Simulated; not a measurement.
# Effective band structure of Rb8Br5Cl3 (Br on 62 % of the Cl sites, one arrangement), part 2 of 3

How much of the parent's band structure survives the second element in Rb8Br5Cl3 (Br on 62 % of the Cl sites, one arrangement)?

DFT, PBE, plane-wave PAW, default files, scalar-relativistic (the session's first sound run).

So far: The structure; Relaxing the atoms.

The structure was built from a prototype and need not be the compound's stable phase.

### Step 3. Effective bands

The supercell folds the bands of 8 small cells together. Projecting each state on the small cell's wave vectors undoes that and gives the initial-state part of what angle-resolved photoemission maps, without matrix elements.

Input file input.yaml:

```yaml
crystal:
  lattice:
    - [0.0, -6.73925, -6.73925]
    - [6.73925, 6.73925, 0.0]
    - [6.73925, 0.0, 6.73925]
  atoms:
    - { symbol: Rb, position: [0.5000000232, -2.32e-08, -0.0075601391] }
    - { symbol: Rb, position: [0.5000000232, 0.5075601855, -0.0075601391] }
    - { symbol: Rb, position: [0.5037803197, -0.0037803197, 0.5113409592] }
    - { symbol: Rb, position: [0.5075601855, 0.5000000232, 0.5075601391] }
    - { symbol: Rb, position: [-0.0075601855, -2.32e-08, -0.0075601391] }
    - { symbol: Rb, position: [-0.0037803197, 0.5037803197, -0.0113409592] }
    - { symbol: Rb, position: [-2.32e-08, -0.0075601855, 0.5075601391] }
    - { symbol: Rb, position: [-2.32e-08, 0.5000000232, 0.5075601391] }
    - { symbol: Br, position: [0.25, 0.25, 0.25] }
    - { symbol: Br, position: [0.25, 0.75, 0.25] }
    - { symbol: Br, position: [0.25, 0.25, 0.75] }
    - { symbol: Cl, position: [0.25, 0.75, 0.75] }
    - { symbol: Br, position: [0.75, 0.25, 0.25] }
    - { symbol: Br, position: [0.75, 0.75, 0.25] }
    - { symbol: Cl, position: [0.75, 0.25, 0.75] }
    - { symbol: Cl, position: [0.75, 0.75, 0.75] }
kpoints:
  mp_grid: { grid: [4, 4, 4] }
scf:
  occupations: { method: fermi_dirac, width: 0.02 }
  n_extra_bands: 30
hamiltonian:
  xc: pbe
  pseudopotentials: { kind: paw }
output:
  forces: true
  stress: true
  efg: { contact_densities: true }
  dos:
    projected: true
    de: 0.05
    e_range: [-30, 12]
    method: { smearing: { sigma: 0.1, scheme: gaussian } }
  eigenstates:
    kpoints:
      - [0.0, 0.0, 0.0]
      - [-0.1, 0.1, 0.0]
      - [-0.2, 0.2, 0.0]
      - [-0.3, 0.3, 0.0]
      - [-0.4, 0.4, 0.0]
      - [-0.5, 0.5, 0.0]
      # [... 32 more points ...]
      - [0.0, 0.25, 0.25]
      - [0.0, 0.125, 0.125]
    e_range: [-12.0, 8.0]
    unfold: { supercell_matrix: [[-2, 0, 0], [0, 0, 2], [0, 2, 0]] }
```

On the command line:

```
> dft run input.yaml --threads 4 --pin off --max-ram 12288MiB --backend cpu --events-out ev --progress --plain --runs-dir out
```

Numbers of over 12 decimals in the logs are rounded to 6 here.

The log of the run:

```text
[...]
Rb: output.efg is read without spin–orbit coupling, which moves field gradients at and beside such atoms by some per cent and up to a factor of two; PAW files take it under magnetization.noncollinear and magnetization.spin_orbit
[...]
Crystal: 16 atoms, lattice volume = 612.160 Å³
Basis set: ecut = 420 eV, 12039 PW (Γ), exchange–correlation on 128×128×128 points (8 copies of the dense FFT grid, shifted against one another)
Bands: 94, of which v1, the nominal top of the filled ones, is band 64 counted from 1 (63 counted from 0)
Symmetry: 12 space group operations
[...]
k-points: 13 of 64
[...]
SCF iter   1: F=—  HF=-43322.450525 eV  |F-HF|=—  |Δ(HF+E_count)|=         —  Δρ=2.89e-4  dr2=1.11e-3  ethr=1.77e-3  ⟨swp⟩=9.0  Hψ=6079  notcnv=0  defer=180
[...]
SCF iter   6: F=-43322.452648 eV  HF=-43322.452648 eV  |F-HF|=9.68e-9  |Δ(HF+E_count)|=   1.69e-7  Δρ=9.25e-7  dr2=8.06e-9  ethr=6.92e-11  ⟨swp⟩=17.6  Hψ=9768  notcnv=0
SCF 1 converged in 6 iterations: F = -43322.452648 eV  dr2 = 8.06e-9
[...]
NSCF: frozen V_eff on 40 k-points
SCF converged after 6 iterations
Free energy (F): -43322.452648 eV
[...]
Internal energy: -43322.452648 eV  (E = F + TS)
E sigma→0 (E₀):  -43322.452648 eV
Fermi energy:    3.562819 eV
[...]
--- Forces (eV/Å), atoms counted from 1 ---
  atom   1  Rb    -0.00859392     0.00010607    -0.00859392
  atom   2  Rb    -0.00010607     0.00859392    -0.00859392
  atom   3  Rb     0.00569893    -0.00569893     0.00569893
  atom   4  Rb     0.00859392    -0.00859392     0.00010607
  atom   5  Rb    -0.00859392     0.00859392    -0.00010607
  atom   6  Rb    -0.00569893     0.00569893    -0.00569893
  atom   7  Rb     0.00010607    -0.00859392     0.00859392
  atom   8  Rb     0.00859392    -0.00010607     0.00859392
  atom   9  Br     0.00000000     0.00000000     0.00000000
  atom  10  Br     0.00000000     0.00000000    -0.00000000
  atom  11  Br     0.00000000     0.00000000     0.00000000
  atom  12  Cl     0.00000000     0.00000000     0.00000000
  atom  13  Br     0.00000000    -0.00000000     0.00000000
  atom  14  Br     0.00000000     0.00000000    -0.00000000
  atom  15  Cl     0.00000000    -0.00000000     0.00000000
  atom  16  Cl     0.00000000    -0.00000000     0.00000000
  max |Σ_I F_I| component: 5.20e-18 eV/Å
--- Stress (GPa, compression-positive) ---
        1.062143      -0.004276       0.004276
       -0.004276       1.062143      -0.004276
        0.004276      -0.004276       1.062143
  P = ⅓ Tr σ = 1.0621 GPa (10.621 kbar)
--- PAW observables at the nuclei: V_zz in 10²¹ V/m², potentials from the cell's mean, atoms counted from 1 ---
  atom   1  Rb V_zz =    -0.254754   η = 0.2710   by run symmetry: allowed
            electrostatic potential = -5303.236937 V   contact ρ = 361970.608107 e/Å³
  atom   2  Rb V_zz =    -0.254754   η = 0.2710   by run symmetry: allowed
            electrostatic potential = -5303.236937 V   contact ρ = 361970.608107 e/Å³
  atom   3  Rb V_zz =    +0.068336   η = 0.0000   by run symmetry: allowed
            electrostatic potential = -5303.222600 V   contact ρ = 361970.357699 e/Å³
  atom   4  Rb V_zz =    -0.254754   η = 0.2710   by run symmetry: allowed
            electrostatic potential = -5303.236937 V   contact ρ = 361970.608107 e/Å³
  atom   5  Rb V_zz =    -0.254754   η = 0.2710   by run symmetry: allowed
            electrostatic potential = -5303.236937 V   contact ρ = 361970.608107 e/Å³
  atom   6  Rb V_zz =    +0.068336   η = 0.0000   by run symmetry: allowed
            electrostatic potential = -5303.222600 V   contact ρ = 361970.357699 e/Å³
  atom   7  Rb V_zz =    -0.254754   η = 0.2710   by run symmetry: allowed
            electrostatic potential = -5303.236937 V   contact ρ = 361970.608107 e/Å³
  atom   8  Rb V_zz =    -0.254754   η = 0.2710   by run symmetry: allowed
            electrostatic potential = -5303.236937 V   contact ρ = 361970.608107 e/Å³
  atom   9  Br V_zz =    +0.649597   η = 0.9725   by run symmetry: allowed
            electrostatic potential = -4905.261320 V   contact ρ = 293235.674714 e/Å³
  atom  10  Br V_zz =    +0.649597   η = 0.9725   by run symmetry: allowed
            electrostatic potential = -4905.261320 V   contact ρ = 293235.674714 e/Å³
  atom  11  Br V_zz =    -0.862334   η = 0.0000   by run symmetry: allowed
            electrostatic potential = -4905.151343 V   contact ρ = 293235.456256 e/Å³
  atom  12  Cl V_zz =    +0.289117   η = 0.9695   by run symmetry: allowed
            electrostatic potential = -1773.867361 V   contact ρ = 24093.531817 e/Å³
  atom  13  Br V_zz =    +0.649597   η = 0.9725   by run symmetry: allowed
            electrostatic potential = -4905.261320 V   contact ρ = 293235.674714 e/Å³
  atom  14  Br V_zz =    +0.888385   η = 0.0000   by run symmetry: allowed
            electrostatic potential = -4905.151352 V   contact ρ = 293235.456246 e/Å³
  atom  15  Cl V_zz =    +0.289117   η = 0.9695   by run symmetry: allowed
            electrostatic potential = -1773.867361 V   contact ρ = 24093.531817 e/Å³
  atom  16  Cl V_zz =    +0.289117   η = 0.9695   by run symmetry: allowed
            electrostatic potential = -1773.867361 V   contact ρ = 24093.531817 e/Å³
--- Band table (eV; the first three rows and the last of 13) ---
  k-point 0: bands = [... 60 lower, 1.1686, 1.2386, 1.2954, 1.2954, 5.7910, 7.0034, 7.0048, 7.0048, ... 26 higher]
  k-point 1: bands = [... 60 lower, 1.1217, 1.1573, 1.2628, 1.2628, 6.1662, 7.2451, 7.2451, 7.2517, ... 26 higher]
  k-point 2: bands = [... 60 lower, 1.0899, 1.1454, 1.2290, 1.2290, 7.0305, 7.1063, 7.8201, 7.8201, ... 26 higher]
  k-point 12: bands = [... 60 lower, 1.1384, 1.1405, 1.1544, 1.1953, 7.5074, 7.5137, 7.5289, 7.5460, ... 26 higher]
```

Run time: 41 s. Hardware: 4 threads of Intel Xeon Platinum 8488C (Sapphire Rapids), shared host; peak memory 2.4 GiB.

Numbers from this step:

```
pressure                                       : 1.062 GPa
gap on the k-mesh                              : 4.496 eV
zero of energy                                 : valence-band maximum
share of occupied states in no projected shell : 0.0034 of the occupied states in the window
```

A(k,E), total over k along the path and E. Zero: valence-band maximum.

Values in eV⁻¹, 12 rows by 16 columns, each cell a mean:
```
1.65 1.70 0.55 0.37 0.84 1.40 0.93 1.16 1.79 1.62 1.75 0.94 0.49 0.94 1.17 0.71
1.26 0.75 0.76 0.62 0.52 0.62 0.91 0.93 1.07 1.30 0.86 0.92 0.78 0.98 0.89 0.55
0.44 0.59 0.45 0.52 0.41 0.11 0.06 0.31 0.54 0.44 0.52 0.10 0.05 0.05 0.09 0.44
0.25 0.07 0.04 0.04 0.04 0.03 0.03 0.04 0.13 0.25 0.06 0.03 0.02 0.03 0.03 0.04
0.06 0.05 0.05 0.05 0.04 0.04 0.04 0.04 0.06 0.06 0.05 0.04 0.04 0.04 0.04 0.04
1.03 0.77 0.63 0.62 0.53 0.40 0.37 0.51 0.88 1.03 0.65 0.37 0.32 0.36 0.40 0.56
0.75 1.01 1.14 1.16 1.24 1.38 1.40 1.26 0.90 0.75 1.13 1.39 1.43 1.41 1.37 1.21
0.05 0.06 0.06 0.06 0.06 0.06 0.07 0.06 0.05 0.05 0.06 0.08 0.08 0.07 0.06 0.06
0.03 0.03 0.03 0.03 0.03 0.03 0.03 0.03 0.03 0.03 0.03 0.03 0.03 0.03 0.03 0.03
0.04 0.04 0.03 0.03 0.03 0.03 0.03 0.04 0.04 0.04 0.04 0.04 0.04 0.03 0.03 0.03
0.21 0.20 0.18 0.16 0.16 0.17 0.19 0.21 0.21 0.21 0.21 0.21 0.21 0.19 0.17 0.16
1.56 1.56 1.58 1.59 1.59 1.58 1.57 1.56 1.56 1.56 1.56 1.55 1.56 1.58 1.59 1.59
```
Columns: k along the path (Å⁻¹) from 0 to 4.18 (not evenly spaced); rows upwards: E (eV) from -9.43 to 9.08.

Peaks of A(k,E) at the labelled points: for each region the eleven nearest the zero at most, each over 6 % of that point's highest, and the highest may be left out; weight and spread sum the levels within three half widths or 0.3 eV, so near peaks share levels. Peaks of the spectral function:

```tsv
point	weight on	E (eV)	A (1/eV)	weight near the peak	rms spread of levels (eV)
Γ	total	-8.41	4.758	3	0.013
Γ	total	-0.03	3.963	2.935	0.196
Γ	total	4.49	1.615	0.991	0
Γ	total	7.45	4.679	3.003	0.097
Γ	total	8.35	3.351	1.962	0
X	total	-8.51	4.355	3.002	0.065
X	total	-0.19	3.07	2.94	0.2
X	total	5.71	1.618	0.993	0.001
X	total	7.39	1.617	1.03	0.072
U	total	-8.49	4.379	3.001	0.063
U	total	-0.49	3.175	2.998	0.193
U	total	6.45	1.617	1.019	0.087
U	total	8.33	2.994	2.065	0.147
U	total	9.07	1.62	0.971	0.088
K	total	-8.49	4.381	3.001	0.062
K	total	-0.41	3.198	2.998	0.184
K	total	6.45	1.617	0.991	0.046
K	total	8.33	2.947	1.955	0.098
K	total	9.07	1.679	1.047	0.089
L	total	-8.39	4.663	2.998	0.034
L	total	-1.07	1.883	2.132	0.25
L	total	-0.55	2.47	3.008	0.331
L	total	7.05	1.691	1.294	0.248
L	total	7.71	1.624	0.997	0.068
W	total	-8.51	4.185	3.001	0.079
W	total	-0.37	3.151	2.998	0.184
W	total	7.21	2.915	2.004	0.109
W	total	8.69	2.356	1.861	0.12
```

Edge weights, by row:

```tsv
state (among the solved points)	E (eV)	k1	k2	k3	weight
valence top	0	0	0	0	0.773
valence top	0	0	0.5	0	0.166
valence top	0	0	0	0.5	0.015
valence top	0	0.5	0.5	0.5	0.015
conduction bottom	4.496	0	0	0	0.991
```

The DOS has structure finer than the step of the table below, so its rows give means over 1 eV, whole bins alone (the curve runs from -26.2 to 8.54 eV). Peaks (eV: height): total -24.4: 77.8, -12.4: 40.5, -8.5: 200, -0.3: 66.4; Rb 4p -8.5: 197; Br 4p -0.3: 60.1; Cl 3p -0.7: 37.8; Br 4s -12.2: 27.5.

* holds the states left over by the projection beside any projected weight of its own. The DOS by E, zero at the valence-band maximum; means over each step; 7 of 9 lines; values in states/eV/cell:

```tsv
E (eV)	total	Rb 4p	Br 4p	Cl 3p	Br 4s	Cl 3s	Rb 5s
-25	0.668	0	0.00132	5.9e-4	6.9e-5	3.8e-5	0.00563
-24	15.3	0	0.0311	0.0137	0.00163	8.7e-4	0.126
-23	0	0	0	0	0	0	0
-22	0	0	0	0	0	0	0
-21	0	0	0	0	0	0	0
-20	0	0	0	0	0	0	0
-19	0	0	0	0	0	0	0
-18	0	0	0	0	0	0	0
-17	0	0	0	0	0	0	0
-16	0	0	0	0	0	0	0
-15	0	0	0	0	0	0	0
-14	0	0	0	0	0	0	0
-13	0.559	0.00944	1.1e-4	0	0.0263	0.494	0.0277
-12	15.4	0.258	0.00212	0.00123	9.16	5.12	0.881
-11	0	0	0	0	0	0	0
-10	0	0	0	0	0	0	0
-9	15.8	15.5	0.147	0.0786	0.0430	0.0246	0.0322
-8	32.2	31.6	0.160	0.0900	0.175	0.0953	0.0613
-7	0	0	0	0	0	0	0
-6	0	0	0	0	0	0	0
-5	0	0	0	0	0	0	0
-4	0	0	0	0	0	0	0
-3	0	0	0	0	0	0	0
-2	0	0	0	0	0	0	0
-1	22.2	0	6.41	14.4	0.0243	0.00958	1.03
0	25.8	0	22.2	2.89	0.00674	0.00351	0.183
1	0	0	0	0	0	0	0
2	0	0	0	0	0	0	0
3	0	0	0	0	0	0	0
4	0.0162	0	0	0	0.00213	9.2e-4	0.0130
5	0.899	0	0.0296	0.0142	0.0968	0.0408	0.690
6	6.83	0	0.159	0.0834	0.218	0.0956	2.41
7	19.3	0	0.337	0.198	0.174	0.0744	5.17
8	10.8	0	0.172	0.0653	0.0309	0.0149	2.50
```

This run's widths, added to any smearing of the DOS itself: Gaussian 0.6 eV, Lorentzian 0.1 eV. Table of intensity by binding energy, zero at the valence-band maximum; values in % of the maximum within 13 eV:

```tsv
binding energy (eV)	21.2 eV	40.8 eV	1486.7 eV	8047.8 eV
0	57.5	17.2	22.0	19.0
2	0.956	0.285	0.336	0.258
4	0.144	0.104	0.117	0.113
6	0.0573	0.235	0.246	0.253
8	-	32.5	32.5	32.6
10	-	0.605	0.661	0.742
12	-	5.24	19.9	42.7
14	-	0.0833	0.173	0.295
16	-	0.0323	0.0569	0.0924
18	-	0.0196	0.0388	0.0687
20	-	0.0147	0.0438	0.0919
22	-	0.0170	0.108	0.263
24	-	1.80	21.5	55.3
26	-	0.0217	0.203	0.513
```

Maxima picked by a test of local sharpness, so broad peaks and shoulders can be missing; peaks within 0.45 eV of a curve's cut are left out. Valence peaks, by row:

```tsv
photon energy (eV)	binding energy (eV)	height (% of the maximum within 13 eV)	main shell	its share (%)
21.2	0.4326	100	Br 4p	69.94
40.8	12.28	8.091	Cl 3s	61.26
40.8	8.433	100	Rb 4p	99.41
40.8	0.3826	28.35	Br 4p	79.89
1487	24.33	41	Rb 4s	99.8
1487	12.23	26.49	Br 4s	61.19
1487	8.433	100	Rb 4p	98.84
1487	0.3326	35.25	Br 4p	86.11
8048	24.33	105.6	Rb 4s	99.9
8048	12.18	53.25	Br 4s	77.48
8048	8.433	100	Rb 4p	98.23
8048	0.3326	28.9	Br 4p	94.35
```

The intensity has structure finer than the step of the table below, so its rows give means over 1 eV, whole bins alone (the curve runs from -26.2 to 1.44 eV). Peaks (eV: height): Br K-beta valence -0.4: 100.0; Br L3-N1 -12.2: 100.0; Cl K-beta -0.7: 99.7; Cl L2,3 -12.4: 99.9.

Shapes are the site's partial DOS without matrix elements, which overweights lines from ligand s bands. Table of intensity by emission energy less the core level's binding energy, zero at the valence-band maximum; means over each step; values in % of the unpolarised maximum:

```tsv
emission energy less the core level's binding energy (eV)	Br K-beta valence	Br L3-N1	Cl K-beta	Cl L2,3
-25	0.386	0.243	0.0725	0.0134
-24	0.424	0.288	0.0979	0.0199
-23	0.408	0.330	0.0474	0.0123
-22	0.409	0.396	0.0421	0.0147
-21	0.434	0.490	0.0446	0.0182
-20	0.472	0.623	0.0487	0.0233
-19	0.521	0.818	0.0539	0.0310
-18	0.580	1.12	0.0603	0.0431
-17	0.653	1.64	0.0680	0.0643
-16	0.741	2.63	0.0775	0.106
-15	0.851	4.89	0.0893	0.213
-14	0.990	12.3	0.104	0.766
-13	1.17	48.7	0.126	33.5
-12	1.42	87.9	0.157	58.7
-11	1.77	31.2	0.195	1.91
-10	2.36	9.11	0.302	0.291
-9	3.25	5.47	0.889	0.936
-8	3.88	4.06	0.980	1.23
-7	4.37	1.95	0.546	0.0811
-6	5.54	1.17	0.658	0.0391
-5	7.85	0.826	0.979	0.0276
-4	12.3	0.627	1.69	0.0211
-3	21.7	0.508	3.71	0.0170
-2	43.7	0.477	15.7	0.0210
-1	82.6	0.591	77.7	0.146
0	92.3	0.463	50.5	0.0848
```

Recipe: projected DOS times atomic cross section and asymmetry factor (linear light, 54.7° from the polarisation), occupied states only, Fermi edge at 20 K, a Lorentzian width of 0.1 eV growing by 0 eV per eV of binding energy, and a resolution of 0.6 eV. Curves are cut 10 eV under the photon energy, above any shell that the free atom's threshold puts out of reach, or at the lower edge of the window: 7.4 eV at 21.2 eV, 26.2 eV at 40.8 eV, 26.2 eV at 1486.7 eV and 26.2 eV at 8047.8 eV. A star in tables and legends marks shells that hold the states left over by the projection (0.3 % of the filled ones), a stand-in for orbitals that the files don't project on. Matrix elements of the solid and inelastic losses aren't modelled, nor non-dipole terms, which matter above 3 keV.

Share of each shell in the spectrum's area (%), by photon energy:

```tsv
shell	21.2 eV	40.8 eV	1486.7 eV	8047.8 eV
Rb 4s	0.0	2.2	18.6	34.8
Rb 4p	0.0	66.6	46.2	33.4
Br 4s	0.0	1.9	8.2	14.7
Br 4p	65.8	19.0	17.4	11.3
Cl 3s	0.0	3.5	4.9	4.6
Cl 3p	34.2	6.7	4.6	0.9
```

Cross sections used, in Mb an electron:

```tsv
shell	21.2 eV	40.8 eV	1486.7 eV	8047.8 eV
Rb 4s	-	0.043	0.0017	5.6e-5
Rb 4p	-	0.44	0.0014	1.8e-5
Br 4s	-	0.062	0.0013	3.9e-5
Br 4p	3.2	0.20	8.7e-4	9.9e-6
Cl 3s	-	0.19	0.0012	2.0e-5
Cl 3p	2.7	0.12	3.8e-4	1.4e-6
```

States with weight above 0.08 nearest the zero at Γ of the zone, within the window kept, -8.6 to 9.1 eV (levels that the program groups as degenerate share a row):

```tsv
E (eV)	weight, total
-8.40	0.95
-8.40	1.94
-0.63	0.27
-0.06	0.84
0.00	1.55
4.50	0.99
7.01	0.09
7.44	1.95
7.48	0.89
8.35	1.96
```

States with weight above 0.08 nearest the zero at X of the zone, within the window kept, -8.6 to 9.1 eV (levels that the program groups as degenerate share a row):

```tsv
E (eV)	weight, total
-0.63	0.10
-0.62	0.10
-0.56	0.20
-0.51	0.14
-0.42	0.12
-0.39	0.34
-0.22	0.30
-0.18	0.49
-0.15	0.53
-0.13	0.23
```

States with weight above 0.08 nearest the zero at U of the zone, within the window kept, -8.6 to 9.1 eV (levels that the program groups as degenerate share a row):

```tsv
E (eV)	weight, total
-0.70	0.17
-0.63	0.37
-0.60	0.29
-0.49	0.58
-0.40	0.17
-0.39	0.18
-0.34	0.33
-0.19	0.09
-0.16	0.28
6.44	0.88
```

States with weight above 0.08 nearest the zero at K of the zone, within the window kept, -8.6 to 9.1 eV (levels that the program groups as degenerate share a row):

```tsv
E (eV)	weight, total
-0.67	0.18
-0.55	0.32
-0.51	0.13
-0.46	0.18
-0.41	0.45
-0.35	0.35
-0.32	0.09
-0.29	0.08
-0.28	0.23
-0.22	0.25
```

The largest force component on a free atom is 0.009 eV/Å, so the atoms are at rest for these settings too.

(Part 2 of 3 ends here.)

[Logs are printed without paths, hosts, clocks, repeated set-up lines and the standing remarks that a program may print on its own settings, such as how far it seeks lower states.]

[Hosts, paths, dates, database ids (printed as entryN), source tags and the programs' standing remarks are cut or masked in the printed files.]

[Maps of the electrostatic potential energy from the program leave out the sawtooth potential of an applied field or a dipole correction, so their vacuum need not be flat; work functions include it.]
